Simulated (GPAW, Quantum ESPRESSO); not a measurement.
**Near-edge structure at the Ni K edge of Ni2H (P3m1)**

Aim: the Ni K edge of Ni2H (P3m1) by two routes, a Lanczos recursion (XSpectra) and a sum over empty bands (GPAW), to see which features are robust.

Program: Quantum ESPRESSO 7.5. Level of theory: core-hole supercells, plane-wave PAW LDA (first program; GPAW 26.7.0 follows as the second). Results are calculated unless marked as measured.

### 1. The starting structure

It takes space group P3m1 (No. 156, trigonal). The conventional cell has a = 2.660 Å, b = 2.660 Å, c = 4.330 Å, α = 90.00°, β = 90.00°, γ = 120.00°. Nearest to Ni lie 3 H at 1.82 Å. Ni has 3 H at 1.82 Å nearest. Nearest to H lie 6 Ni at 1.82 Å. Farther neighbours are not listed.

### 2. Ground state of the crystal (Quantum ESPRESSO)

The ground state comes first: it tells whether the system has a gap, which decides how the excited electron is treated.

Input file scf.in:

```
&control
   calculation='scf', prefix='x', pseudo_dir='../pp', outdir='tmp', tprnfor=.true.
/
&system
   ibrav=0, nat=3, ntyp=3, nbnd=17
   ecutwfc=47, ecutrho=270
   occupations='smearing', smearing='mv', degauss=0.015
   nspin=2
   starting_magnetization(1)=0.20
   starting_magnetization(2)=0.20
/
&electrons
   conv_thr=3.0e-08, electron_maxstep=120
   mixing_beta=0.3, mixing_mode='local-TF'
/
ATOMIC_SPECIES
Ni3 1.0 Ni.lda-n-kjpaw.UPF
Ni 1.0 Ni.lda-n-kjpaw.UPF
H 1.0 H.lda-n-kjpaw.UPF
CELL_PARAMETERS angstrom
  2.66000105 0.00000000 0.00000000
  -1.33000053 2.30362848 0.00000000
  0.00000000 0.00000000 4.33000000
ATOMIC_POSITIONS crystal
Ni3  0.33333333 0.66666667 0.25400000
Ni   0.66666667 0.33333333 0.80300000
H    0.00000000 0.00000000 0.02700000
K_POINTS automatic
11 11 6 0 0 0
```

Input file Ni.lda-n-kjpaw.ld1.in:

```
&input
   title='Ni', zed=28., rel=1, iswitch=3, dft='PZ',
   config='[Ar] 4s2 4p0 3d8'
/
&inputp
   file_pseudopw='Ni.lda-n-kjpaw.UPF', author='',
   lpaw=.true.,
   pseudotype=3,
   lloc=-1,
   rcloc=2.1,
   which_augfun='PSQ',
   rmatch_augfun_nc=.true.,
   nlcc=.true.,
   new_core_ps=.true.,
   rcore=1.0,
   tm=.true.,
   lgipaw_reconstruction=.true., use_paw_as_gipaw=.true.
/
6
4S 1 0 2.00  0.00  1.30  2.20  0.0
4S 1 0 0.00  6.30  1.30  2.20  0.0
4P 2 1 0.00  0.00  1.30  2.20  0.0
4P 2 1 0.00  6.50  1.30  2.20  0.0
3D 3 2 8.00  0.00  1.30  1.80  0.0
3D 3 2 0.00 -0.40  1.30  1.80  0.0
```

Input file H.lda-n-kjpaw.ld1.in:

```
&input
   title='H', zed=1., rel=1, iswitch=3, dft='PZ',
   config='1s1 2p-2'
/
&inputp
   file_pseudopw='H.lda-n-kjpaw.UPF', author='',
   lpaw=.true.,
   pseudotype=3,
   lloc=1,
   which_augfun='PSQ',
   rmatch_augfun_nc=.true.,
   tm=.true.,
   lgipaw_reconstruction=.true., use_paw_as_gipaw=.true.
/
3
1S  1  0  1.00  0.00  0.80  1.00  0.0
1S  1  0  0.00  0.05  0.80  1.00  0.0
2P  2  1 -1.00  0.05  0.75  0.75  0.0
```

Command:

```
$ OMP_NUM_THREADS=1 mpirun --oversubscribe --bind-to none -np 4 pw.x -nk 4 -in scf.in > scf.out
```

Output:

```text
     [... banner and references ...]
using ibrav=0 with symmetry is DISCOURAGED, use correct ibrav instead

     G-vector sticks info
     --------------------

     Using Slab Decomposition

     bravais-lattice index     =            0
     lattice parameter (alat)  =       5.0267  a.u.
     unit-cell volume          =     179.0518 (a.u.)^3
     number of atoms/cell      =            3
     number of atomic types    =            3
     number of electrons       =        21.00
     number of Kohn-Sham states=           17
     kinetic-energy cutoff     =      47.0000  Ry
     charge density cutoff     =     270.0000  Ry
     scf convergence threshold =      3.0E-08
     mixing beta               =       0.3000
     number of iterations used =            8  local-TF  mixing
     Exchange-correlation= SLA  PZ   NOGX NOGC
                           (   1   1   0   0   0   0   0)

     celldm(1)=   5.026673  celldm(2)=   0.000000  celldm(3)=   0.000000
     celldm(4)=   0.000000  celldm(5)=   0.000000  celldm(6)=   0.000000

     crystal axes: (cart. coord. in units of alat)
               a(1) = (   1.000000   0.000000   0.000000 )
               a(2) = (  -0.500000   0.866025   0.000000 )
               a(3) = (   0.000000   0.000000   1.627819 )

     reciprocal axes: (cart. coord. in units 2 pi/alat)
               b(1) = (  1.000000  0.577350 -0.000000 )
               b(2) = (  0.000000  1.154701  0.000000 )
               b(3) = (  0.000000 -0.000000  0.614319 )

     PseudoPot. #1 for Ni:     Pseudo is Projector augmented-wave + core cor, Zval = 10.0

     PseudoPot. #2 for Ni:     Pseudo is Projector augmented-wave + core cor, Zval = 10.0

     ../pp/H.lda-n-kjpaw.UPF
     Pseudo is Projector augmented-wave, Zval =  1.0
     Shape of augmentation charge: PSQ
     Using radial grid of  929 points,  2 beta functions with:
                l(1) =   0
                l(2) =   0
     Q(r) pseudized with 0 coefficients

     atomic species   valence    mass     pseudopotential
     Ni3              10.00     1.00000     Ni( 1.00)
     Ni               10.00     1.00000     Ni( 1.00)
     H                 1.00     1.00000     H ( 1.00)

     Starting magnetic structure
     atomic species   magnetization
     Ni3             0.200
     Ni              0.200
     H               0.000

      6 Sym. Ops. (no inversion) found

   Cartesian axes

     site n.     atom                  positions (alat units)
         1        Ni3    tau(   1) = (  -0.0000000   0.5773503   0.4134660  )
         2        Ni     tau(   2) = (   0.5000000   0.2886751   1.3071386  )
         3        H      tau(   3) = (   0.0000000   0.0000000   0.0439511  )

     number of k points=    84  Marzari-Vanderbilt smearing, width (Ry)=  0.0150
                       cart. coord. in units 2pi/alat
        k(    1) = (   0.0000000   0.0000000   0.0000000), wk =   0.0013774
        k(    2) = (   0.0000000   0.0000000   0.1023865), wk =   0.0027548
        k(    3) = (   0.0000000   0.0000000   0.2047730), wk =   0.0027548
        k(    4) = (   0.0000000   0.0000000  -0.3071595), wk =   0.0013774
        k(    5) = (   0.0000000   0.1049728   0.0000000), wk =   0.0082645
[...]
k(   82) = (  -0.1818182  -0.4198911   0.2047730), wk =   0.0165289
        k(   83) = (  -0.1818182  -0.5248639   0.1023865), wk =   0.0165289
        k(   84) = (  -0.1818182  -0.5248639   0.2047730), wk =   0.0165289

     Dense  grid:    13393 G-vectors     FFT dimensions: (  27,  27,  45)

     Smooth grid:     7715 G-vectors     FFT dimensions: (  24,  24,  36)

     Generating pointlists ...
     new r_m :   0.2828 (alat units)  1.4213 (a.u.) for type    1
     new r_m :   0.2817 (alat units)  1.4159 (a.u.) for type    2
     new r_m :   0.2817 (alat units)  1.4159 (a.u.) for type    3

[...]
Davidson diagonalization with overlap
     ethr =  6.47E-04,  avg # of iterations =  1.3

     total energy              =    -362.70523926 Ry
     estimated scf accuracy    <       0.13461919 Ry

     total magnetization       =     1.37 Bohr mag/cell
     absolute magnetization    =     1.42 Bohr mag/cell

     iteration #  2     ecut=    47.00 Ry     beta= 0.30
     Davidson diagonalization with overlap
     ethr =  6.41E-04,  avg # of iterations =  1.4

     total energy              =    -362.72041795 Ry
     estimated scf accuracy    <       0.05510024 Ry

     total magnetization       =     1.27 Bohr mag/cell
     absolute magnetization    =     1.35 Bohr mag/cell

     iteration #  3     ecut=    47.00 Ry     beta= 0.30
     Davidson diagonalization with overlap
     ethr =  2.62E-04,  avg # of iterations =  1.9

     total energy              =    -362.72696756 Ry
     estimated scf accuracy    <       0.01852431 Ry

     total magnetization       =     1.07 Bohr mag/cell
     absolute magnetization    =     1.18 Bohr mag/cell

     iteration #  4     ecut=    47.00 Ry     beta= 0.30
     Davidson diagonalization with overlap
     ethr =  8.82E-05,  avg # of iterations =  2.8

     total energy              =    -362.73003065 Ry
     estimated scf accuracy    <       0.01016501 Ry

     total magnetization       =     0.77 Bohr mag/cell
     absolute magnetization    =     0.89 Bohr mag/cell

     iteration #  5     ecut=    47.00 Ry     beta= 0.30
[...]
total energy              =    -362.73063896 Ry
     estimated scf accuracy    <       0.00062763 Ry

     total magnetization       =     0.70 Bohr mag/cell
     absolute magnetization    =     0.83 Bohr mag/cell

[...]
c_bands:  2 eigenvalues not converged
[...]
total energy              =    -362.73085492 Ry
[...]
total energy              =    -362.73092252 Ry
[...]
total energy              =    -362.73093564 Ry
[...]
iteration #  9     ecut=    47.00 Ry     beta= 0.30
     Davidson diagonalization with overlap
     ethr =  3.46E-08,  avg # of iterations =  1.9

     total energy              =    -362.73093843 Ry
     estimated scf accuracy    <       0.00000071 Ry

     total magnetization       =     0.63 Bohr mag/cell
     absolute magnetization    =     0.70 Bohr mag/cell

     iteration # 10     ecut=    47.00 Ry     beta= 0.30
     Davidson diagonalization with overlap
     ethr =  3.39E-09,  avg # of iterations =  3.5

     total energy              =    -362.73093865 Ry
     estimated scf accuracy    <       0.00000022 Ry

     total magnetization       =     0.63 Bohr mag/cell
     absolute magnetization    =     0.70 Bohr mag/cell

     iteration # 11     ecut=    47.00 Ry     beta= 0.30
     Davidson diagonalization with overlap
     ethr =  1.06E-09,  avg # of iterations =  2.0

     Magnetic moment per site  (integrated on atomic sphere of radius R)
     atom   1 (R=0.283)  charge=  7.2040  magn=  0.3189
     atom   2 (R=0.282)  charge=  7.1849  magn=  0.3103
     atom   3 (R=0.282)  charge=  1.1051  magn= -0.0058

     End of self-consistent calculation

     Number of k-points >= 100: set verbosity='high' to print the bands.

     the Fermi energy is    10.8177 ev

!    total energy              =    -362.73093876 Ry
     total all-electron energy =     -6074.550312 Ry
     estimated scf accuracy    <       0.00000001 Ry
     smearing contrib. (-TS)   =       0.00144168 Ry
     internal energy E=F+TS    =    -362.73238043 Ry

     The total energy is F=E-TS. E is the sum of the following terms:
     one-electron contribution =     -33.79584218 Ry
     hartree contribution      =      46.07812911 Ry
     xc contribution           =     -82.68961202 Ry
     ewald contribution        =    -130.75983216 Ry
     one-center paw contrib.   =    -161.56522317 Ry

     total magnetization       =     0.63 Bohr mag/cell
     absolute magnetization    =     0.70 Bohr mag/cell

     convergence has been achieved in  11 iterations

     Forces acting on atoms (cartesian axes, Ry/au):

     atom    1 type  1   force =     0.00000000    0.00000000    0.04388499
     atom    2 type  2   force =     0.00000000    0.00000000   -0.04419792
     atom    3 type  3   force =     0.00000000    0.00000000    0.00031293

     Total force =     0.062285     Total SCF correction =     0.000992

     XML data file, charge density, pseudopotentials, collected wavefunctions

=------------------------------------------------------------------------------=
   JOB DONE.
=------------------------------------------------------------------------------=
```

It took 15 s on 4 MPI ranks of Arm Neoverse V1, shared host; peak memory 0.08 GiB; 60 s of CPU time.

Absorbing atoms carry a label of their own (element plus a letter or digit), as the spectrum program needs them as separate species.

The mesh shows no gap, so the system is treated as a metal and the core electron is put at the Fermi level (neutral cell).

Site moments (μB): 0.32, 0.31, -0.01.

### 3. Spectrum without a core hole, Ni atom 1 (Quantum ESPRESSO)

This cheap baseline ignores the attraction of the hole: it shows the absorber's empty states as they are in the ground state.

The absorber has 3 H at 1.82 Å, 3 Ni at 2.48 Å, 6 Ni at 2.66 Å and 3 Ni at 2.83 Å (15-fold, site symmetry 3m).

Input file xspectra.in:

```
&input_xspectra
   calculation='xanes_dipole', edge='K'
   prefix='x', outdir='tmp', xiabs=1, xe0=10.8177
   xonly_plot=.false., x_save_file='xanes.sav'
   xniter=3000, xcheck_conv=20, xerror=0.005
   xcoordcrys=.false., xepsilon(1)=1, xepsilon(2)=0, xepsilon(3)=0
/
&plot
   xnepoint=230, xemin=-10, xemax=45, terminator=.true., cut_occ_states=.true.
   xgamma=0.72
/
&pseudos
   filecore='../Ni.wfc'
/
&cut_occ
   cut_desmooth=0.1, cut_stepl=0.05, cut_stepu=0.05, cut_ierror=1e-5
/
10 10 6 0 0 0
```

Command:

```
$ OMP_NUM_THREADS=1 mpirun --oversubscribe --bind-to none -np 4 xspectra.x -nk 4 -in xspectra.in > xspectra.out
```

Output:

```text
     [... banner and references ...]
Reading input_file

     calculation: xanes_dipole

     xepsilon  [cartesian coordinates]:   1.000000   0.000000   0.000000

     xonly_plot: FALSE
        => complete calculation: Lanczos + spectrum plot

     filecore (core-wavefunction file): ../Ni.wfc

     main plot parameters:
        cut_occ_states: TRUE
        gamma_mode:  constant
        -> using xgamma [eV]:  0.72
        xemin [eV]: -10.00
        xemax [eV]:  45.00
        xnepoint:  230
        xe0 [eV]:  10.817700 (energy zero read in input file)

[...]
Results of STEP 1 successfully written in x_save_file
     x_save_file name:
     ->  xanes.sav
     x_save_file version:  2

     ... End STEP 1 ...

     ... Begin STEP 2 ...

     The spectrum is calculated using the following parameters:
        xe0 [eV]:   10.8177
        the occupied states are elimintate from the spectrum
        xemin [eV]: -10.00
        xemax [eV]:  45.00
        xnepoint:  230
        constant broadening parameter [eV]:    0.720
        Core level energy [eV]:  -8333.
         (from electron binding energy of neutral atoms in X-ray data booklet)

     Cross-section successfully written in xanes.dat

     ... End STEP 2 ...

                                END JOB XSpectra
```

The job ended after 70 s (4 MPI ranks; peak memory 0.12 GiB).

The Ni K spectrum, Ni atom 1, no core hole (energy from the energy zero of the input (xe0, at the border of filled and empty states); intensity scaled to a mean of 1 over the first 20 eV; the points at xe0, where the cut of filled states can leave a spike, are interpolated; polarised curves are means over the symmetry-equivalent atoms):

```
E (eV)  isotropic  ε ⊥ c  ε ∥ c
  -2.0       0.06   0.06   0.06
  -1.4       0.07   0.07   0.08
  -0.8       0.10   0.10   0.10
  -0.2       0.17   0.17   0.17
   0.4       0.24   0.24   0.25
   1.0       0.32   0.31   0.33
   1.6       0.37   0.37   0.38
   2.2       0.40   0.40   0.39
   2.8       0.40   0.41   0.40
   3.4       0.38   0.39   0.36
   4.0       0.42   0.43   0.39
   4.6       0.45   0.45   0.44
   5.2       0.50   0.49   0.53
   5.8       0.57   0.56   0.59
   6.4       0.61   0.60   0.64
   7.0       0.70   0.68   0.75
   7.6       0.79   0.75   0.87
   8.2       0.82   0.78   0.90
   8.8       0.87   0.84   0.93
   9.4       0.90   0.88   0.94
  10.0       1.01   1.00   1.01
  10.6       1.06   1.08   1.02
  11.2       1.13   1.17   1.03
  11.8       1.24   1.29   1.13
  12.4       1.32   1.36   1.26
  13.0       1.33   1.38   1.25
  13.6       1.37   1.45   1.21
  14.2       1.45   1.52   1.32
  14.8       1.45   1.49   1.38
  15.4       1.49   1.46   1.53
  16.0       1.51   1.41   1.70
  16.6       1.55   1.44   1.78
  17.2       1.70   1.60   1.88
  17.8       1.66   1.62   1.75
  18.4       1.63   1.65   1.58
  19.0       1.74   1.77   1.70
  19.6       1.80   1.80   1.80
  20.2       1.69   1.71   1.66
  20.8       1.60   1.63   1.52
  21.4       1.46   1.50   1.37
  22.0       1.41   1.48   1.27
  22.6       1.48   1.59   1.25
  23.2       1.44   1.54   1.22
  23.8       1.33   1.37   1.23
  24.4       1.25   1.28   1.18
  25.0       1.26   1.30   1.19
  25.6       1.18   1.16   1.21
  26.2       1.03   1.00   1.08
  26.8       1.05   1.06   1.05
  27.4       1.21   1.23   1.18
  28.0       1.29   1.30   1.29
  28.6       1.28   1.26   1.31
  29.2       1.23   1.19   1.31
  29.8       1.22   1.12   1.40
  30.4       1.24   1.11   1.49
  31.0       1.28   1.14   1.56
  31.6       1.33   1.18   1.62
```

Main maxima below 30 eV (height): 17.4 eV (1.72), 19.5 eV (1.80), 22.7 eV (1.48) and 28.2 eV (1.30). A K edge sees empty p states. The first eV above the zero hold little dipole weight, as the lowest empty bands are of d character; the main edge, of 4p character, rises through 0.6 near 6 eV above the zero.

### 4. Supercell without a hole, the energy reference (Quantum ESPRESSO)

The photon energy needs a difference of total energies, so the cell and mesh of the coming hole run are first run without a hole.

Input file scf.in:

```
&control
   calculation='scf', prefix='x', pseudo_dir='../pp', outdir='tmp', tprnfor=.true.
/
&system
   ibrav=0, nat=12, ntyp=2, nbnd=60
   ecutwfc=47, ecutrho=270
   occupations='smearing', smearing='mv', degauss=0.015
   nspin=2
   starting_magnetization(1)=0.20
/
&electrons
   conv_thr=1.2e-07, electron_maxstep=120
   mixing_beta=0.3, mixing_mode='local-TF'
/
ATOMIC_SPECIES
Ni 1.0 Ni.lda-n-kjpaw.UPF
H 1.0 H.lda-n-kjpaw.UPF
CELL_PARAMETERS angstrom
  -1.33000053 -2.30362848 -4.33000000
  1.33000053 2.30362848 -4.33000000
  2.66000105 -4.60725697 0.00000000
ATOMIC_POSITIONS crystal
Ni   0.70633333 0.03966667 0.83333333
Ni   0.70633333 0.03966667 0.33333333
Ni   0.20633333 0.53966667 0.83333333
Ni   0.20633333 0.53966667 0.33333333
Ni   0.26516667 0.93183333 0.16666667
Ni   0.26516667 0.93183333 0.66666667
Ni   0.76516667 0.43183333 0.16666667
Ni   0.76516667 0.43183333 0.66666667
H    0.98650000 0.98650000 0.00000000
H    0.98650000 0.98650000 0.50000000
H    0.48650000 0.48650000 0.00000000
H    0.48650000 0.48650000 0.50000000
K_POINTS automatic
6 6 6 0 0 0
```

Command:

```
$ OMP_NUM_THREADS=1 mpirun --oversubscribe --bind-to none -np 4 pw.x -nk 4 -in scf.in > scf.out
```

Output:

```text
     [... banner and references ...]
[banner, memory and clock lines left out]
Found identity + ( -0.0000  0.0000  0.5000) symmetry
     This is a supercell, fractional translations are disabled
     using ibrav=0 with symmetry is DISCOURAGED, use correct ibrav instead

     G-vector sticks info

     bravais-lattice index     =            0
     lattice parameter (alat)  =       9.6032  a.u.
[...]
atom    2 type  1   force =     0.00001179   -0.00000681    0.04419100
     atom    3 type  1   force =     0.00007884   -0.00004546    0.04418348
[...]
atom   11 type  2   force =     0.00000029   -0.00000017    0.00027486
     atom   12 type  2   force =     0.00000081   -0.00000083    0.00027540

     Total force =     0.125354     Total SCF correction =     0.001044

     XML data file, charge density, pseudopotentials, collected wavefunctions
[key lines of the parts left out:]
!    total energy              =   -1450.92434927 Ry
total magnetization       =     2.72 Bohr mag/cell
the Fermi energy is    10.8248 ev
convergence has been achieved in  15 iterations
```

It took 4.8 min on 4 MPI ranks; peak memory 0.28 GiB.

Reference energy: -330593.878 eV with the cores included.

[end of part 1 of 5]

[Banner, clock and machine lines of the logs are left out without a mark of their own.]

[Logs are printed without paths, hosts, clocks, repeated set-up lines and the standing remarks that a program may print on its own settings, such as how far it seeks lower states.]

[Hosts, paths, dates, database ids (printed as entryN), source tags and the programs' standing remarks are cut or masked in the printed files.]

[Lists of maxima count a maximum above −3 eV only where it reaches 4 % of the highest in the window and stands out from its surroundings by 2 % of it (1.5 % where it reaches 55 %); shoulders and weaker maxima are passed over, and of the rest the first, up to two pre-edge ones and the few strongest are named.]
